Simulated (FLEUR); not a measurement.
# 1 ML Fe on W(001), 2 substrate layers: a list in the functional, part 5 of 5

Aim: see how far the moments and order energies of 1 ML Fe on W(001), 2 substrate layers move with the functional, and what each set costs.

FLEUR MaX-R8.1; several functionals; all-electron FLAPW film, Dirac cores, scalar-relativistic bands.

So far, largest spin moment in the muffin-tin sphere (μB): step 2 (rung 1 (LDA (VWN)), start ferro +, LDA LAPW, FLEUR) 2.41; step 9 (rung 4 (revPBE), start antiferro q=(1/2,1/2,0) +-, revPBE LAPW, FLEUR) 2.82; step 10 (rung 5 (Wu-Cohen GGA), start ferro +, Wu-Cohen LAPW, FLEUR) 2.51; step 11 (rung 5 (Wu-Cohen GGA), start antiferro q=(1/2,1/2,0) +-, Wu-Cohen LAPW, FLEUR) 2.76; step 12 (rung 6 (PW91), start ferro +, PW91 LAPW, FLEUR) 2.52.

### Step 13. Set 6 (PW91), start antiferro q=(1/2,1/2,0) +-

Level of this step: PW91; all-electron FLAPW film, Dirac cores, scalar-relativistic bands (FLEUR).

The k list default-1 (kpts.xml, not shown) is a Γ-centred 4×8×1 mesh.

inp.xml

```
<?xml version="1.0" encoding="UTF-8" standalone="no"?>
<fleurInput fleurInputVersion="0.39">
   <comment>
      FeW2
   </comment>
   <calculationSetup>
      <cutoffs Kmax="3.6" Gmax="10.8" GmaxXC="10.8" numbands="0"/>
      <scfLoop itmax="120" minDistance="0.00002" maxIterBroyd="15" imix="Anderson" alpha="0.03" precondParam="0.0" spinf="2.0" sdNocoIR="T"/>
      <coreElectrons ctail="T" frcor="F" kcrel="0" coretail_lmax="0"/>
      <xcFunctional name="pw91" relativisticCorrections="F"/>
      <magnetism jspins="2"/>
      <soc l_soc="F" theta="0.0" phi="0.0" spav="F"/>
      <expertModes spex="0" secvar="F"/>
      <geometryOptimization l_f="F" forcealpha="1.0" forcemix="BFGS" epsdisp="0.00001" epsforce="0.00001"/>
      <ldaU l_linMix="F" mixParam="0.05" spinf="1.0"/>
   </calculationSetup>
   <cell>
      <bzIntegration valenceElectrons="88.0" mode="hist" fermiSmearingEnergy="0.00183747">
         <kPointListSelection listName="default-1"/>
         <xi:include xmlns:xi="http://www.w3.org/2001/XInclude" href="kpts.xml"> </xi:include>
      </bzIntegration>
      <xi:include xmlns:xi="http://www.w3.org/2001/XInclude" href="sym.xml"> </xi:include>
      <filmLattice scale="1.0" dVac="11.12" dTilda="13.62">
         <bravaisMatrixFilm>
            <row-1>   11.9607947385207467     0.0000000000000000</row-1>
            <row-2>    5.9803973692603734     5.9803973692603734</row-2>
         </bravaisMatrixFilm>
         <vacuumEnergyParameters vacuum="1" spinUp="-.25" spinDown="-.25"/>
         <vacuumEnergyParameters vacuum="2" spinUp="-.25" spinDown="-.25"/>
      </filmLattice>
   </cell>
   <atomSpecies>
      <species name="Tungsten (W)" element="W" atomicNumber="74">
         <mtSphere radius="2.36" gridPoints="781" logIncrement="0.017"/>
         <atomicCutoffs lmax="8" lnonsphr="6"/>
         <electronConfig flipSpins="F">
            <coreConfig>(1s1/2) (2s1/2) (2p1/2) (2p3/2) (3s1/2) (3p1/2) (3p3/2) (4s1/2) (3d3/2) (3d5/2) (4p1/2) (4p3/2) (4d3/2) (4d5/2) (4f5/2) (4f7/2)</coreConfig>
            <valenceConfig>(5s1/2) (5p1/2) (5p3/2) (6s1/2) (5d3/2) (5d5/2)</valenceConfig>
            <stateOccupation state="(5d3/2)" spinUp="0.800000" spinDown="0.800000"/>
            <stateOccupation state="(5d5/2)" spinUp="1.200000" spinDown="1.200000"/>
         </electronConfig>
         <energyParameters s="6" p="6" d="5" f="5"/>
         <lo type="SCLO" l="0" n="5" eDeriv="0"/>
         <lo type="SCLO" l="1" n="5" eDeriv="0"/>
      </species>
      <species name="Iron (Fe) 2.800" element="Fe" atomicNumber="26">
         <mtSphere radius="2.36" gridPoints="781" logIncrement="0.016"/>
         <atomicCutoffs lmax="8" lnonsphr="6"/>
         <electronConfig flipSpins="F">
            <coreConfig>(1s1/2) (2s1/2) (2p1/2) (2p3/2)</coreConfig>
            <valenceConfig>(3s1/2) (3p1/2) (3p3/2) (4s1/2) (3d3/2) (3d5/2)</valenceConfig>
            <stateOccupation state="(3d3/2)" spinUp="1.4" spinDown="1.0"/>
            <stateOccupation state="(3d5/2)" spinUp="3.0" spinDown="0.6"/>
         </electronConfig>
         <energyParameters s="4" p="4" d="3" f="4"/>
         <lo type="SCLO" l="0" n="3" eDeriv="0"/>
         <lo type="SCLO" l="1" n="3" eDeriv="0"/>
      </species>
      <species name="Iron (Fe) -2.800" element="Fe" atomicNumber="26">
         <mtSphere radius="2.36" gridPoints="781" logIncrement="0.016"/>
         <atomicCutoffs lmax="8" lnonsphr="6"/>
         <electronConfig flipSpins="F">
            <coreConfig>(1s1/2) (2s1/2) (2p1/2) (2p3/2)</coreConfig>
            <valenceConfig>(3s1/2) (3p1/2) (3p3/2) (4s1/2) (3d3/2) (3d5/2)</valenceConfig>
            <stateOccupation state="(3d3/2)" spinUp="1.0" spinDown="1.4"/>
            <stateOccupation state="(3d5/2)" spinUp="0.6" spinDown="3.0"/>
         </electronConfig>
         <energyParameters s="4" p="4" d="3" f="4"/>
         <lo type="SCLO" l="0" n="3" eDeriv="0"/>
         <lo type="SCLO" l="1" n="3" eDeriv="0"/>
      </species>
   </atomSpecies>
   <atomGroups>
      <atomGroup species="Tungsten (W)">
         <filmPos label="                   1">.0000000000 .0000000000 -2.8012962318</filmPos>
         <force calculate="T" relaxXYZ="TTT"/>
      </atomGroup>
      <atomGroup species="Tungsten (W)">
         <filmPos label="                   2">1.000/2.000 .0000000000 -2.8012962318</filmPos>
         <force calculate="T" relaxXYZ="TTT"/>
      </atomGroup>
      <atomGroup species="Tungsten (W)">
         <filmPos label="                   3">.0000000000 1.000/2.000 .1888903342</filmPos>
         <filmPos label="                   4">1.000/2.000 1.000/2.000 .1888903342</filmPos>
         <force calculate="T" relaxXYZ="TTT"/>
      </atomGroup>
      <atomGroup species="Iron (Fe) 2.800">
         <filmPos label="                   5">.0000000000 .0000000000 2.8012962318</filmPos>
         <force calculate="T" relaxXYZ="TTT"/>
      </atomGroup>
      <atomGroup species="Iron (Fe) -2.800">
         <filmPos label="                   6">1.000/2.000 .0000000000 2.8012962318</filmPos>
         <force calculate="T" relaxXYZ="TTT"/>
      </atomGroup>
   </atomGroups>
   <output dos="F" band="F" slice="F">
      <bandDOS minEnergy="-.5*Htr" maxEnergy="0.5*Htr" sigma="0.015" storeEVData="T"/>
      <plotting iplot="0" polar="F">
         <plot TwoD="T" vec1="  1.0  0.0  0.0" vec2="  0.0  1.0  0.0" vec3="  0.0  0.0  1.0" zero="  0.0  0.0 -0.5" file="plot"/>
      </plotting>
      <moessbauerParams electricFieldGradient="F" isomerShift="F" coreHyperfine="F" valenceHyperfine="F"/>
   </output>
</fleurInput>
```

crystal.txt

```
FeW2
&input film=T cartesian=F /
6.32938000000  0.00000000000  0.00000000000
3.16469000000  3.16469000000  0.00000000000
0.00000000000  0.00000000000  1.00000000000
1.8897261246
1.0 1.0 1.0

6
74 0.00000000000  0.00000000000  -2.80129623184
74 0.50000000000  0.00000000000  -2.80129623184
74 0.00000000000  0.50000000000  0.18889033415
74 0.50000000000  0.50000000000  0.18889033415
26 0.00000000000  0.00000000000  2.80129623184 : 2.800
26 0.50000000000  0.00000000000  2.80129623184 : -2.800

&kpt div1=4 div2=8 div3=1 gamma=T /
```

Run with:

```bash
$ OMP_NUM_THREADS=1 inpgen -f crystal.txt > inpgen.log  # inp.xml is then edited as shown
$ OMP_NUM_THREADS=1 mpirun -n 4 fleur_MPI > fleur.log
```

The program printed:

```text
[banner, memory and clock lines left out]
Welcome to FLEUR        (www.flapw.de)
      MaX-Release 8.1          (www.max-centre.eu)

 ========== k-point set info ==========
 Selected k-point list: default-1
 k-point list type: mesh
 0 x 0 x 0
 Number of k points: 16

 [... set-up left out ...]
 Iteration:     1   Distance:      14.32089248 me/bohr^3
 Iteration:     2   Distance:      13.27337721 me/bohr^3
 Iteration:     3   Distance:      12.14411345 me/bohr^3
 Iteration:     4   Distance:      10.10879032 me/bohr^3
 Iteration:     5   Distance:       7.45566095 me/bohr^3
[...]
<sumOfEigenvalues value="   -41254.7511159688">
               <coreElectrons value="-41146.0705267645"/>
               <valenceElectrons value="-108.6805892042"/>
            </sumOfEigenvalues>
         [... left out ...]
            <freeEnergy value="-67217.0881153077"/>
            <extrapolationTo0K value="-67217.0869766523"/>
         </totalEnergy>
         <densityConvergence units="me/bohr^3">
            <chargeDensity spin="1" distance="0.0000107518"/>
            <chargeDensity spin="2" distance="0.0000098142"/>
            <overallChargeDensity distance="0.0000122659"/>
            <spinDensity distance="0.0000165343"/>
         </densityConvergence>
      </iteration>
```

The job ended after 5.2 min (4 MPI ranks of Arm Neoverse V2, shared host; peak memory 0.68 GiB).

This step gave:

```
free energy                                                       : -1829070.1470 eV
program's band gap on this mesh (in a metal only a level spacing) : 0 eV
magnetization                                                     : 0 μB
final state                                                       : antiferromagnetic
largest moment                                                    : 2.766 μB
```

This start lies -155.0 meV a seeded atom from the first, a change of +3.1 meV since set 5; its largest moment is 2.77 μB.

### Step 14. Side by side

List, by row:

```csv
set,functional,state from the first start,state from the second start,second less first (meV a seeded atom),"moment, first (μB)","moment, second (μB)","CPU time (s), all starts"
1,LDA (VWN),ferromagnetic,antiferromagnetic,-146.4,2.407,2.652,1241
2,PBE,ferromagnetic,antiferromagnetic,-157.8,2.54,2.788,1526
3,PBEsol,ferromagnetic,antiferromagnetic,-161.8,2.531,2.777,1512
4,revPBE,ferromagnetic,antiferromagnetic,-163.5,2.576,2.824,1773
5,Wu-Cohen GGA,ferromagnetic,antiferromagnetic,-158.1,2.508,2.759,1629
6,PW91,ferromagnetic,antiferromagnetic,-155,2.516,2.766,1579
```

### Step 15. What came out

| Item | Value |
| --- | --- |
| range of the moment in the table, second start | 2.65 to 2.82 μB |
| range of CPU time | 21 min to 30 min |
| range of the energy difference | -164 to -146 meV a seeded atom |

In words: For the second start the functionals give moments from 2.65 to 2.82 μB and energy differences from -164 to -146 meV a seeded atom, so the choice is one of physics, not of convergence; all use the same cell, so differences in their own lattice constants don't enter. The second start ends lower on every set. Differences are of free energies, so a wide smearing enters them. Core electrons leak out of the spheres (0.032 e), which costs some accuracy. A substrate of 2 unrelaxed layers is a model; thickness and relaxation can move these numbers.

[Logs and program files are shortened in this print: banners, set-up blocks, solver, clock and traceback lines can be left out without a mark of their own.]

[Logs are printed without paths, hosts, clocks, repeated set-up lines and the standing remarks that a program may print on its own settings, such as how far it seeks lower states.]

[Hosts, paths, dates, database ids (printed as entryN), source tags and the programs' standing remarks are cut or masked in the printed files.]

[Where a cell is said to come from a database of computed structures, the database is the Materials Project.]
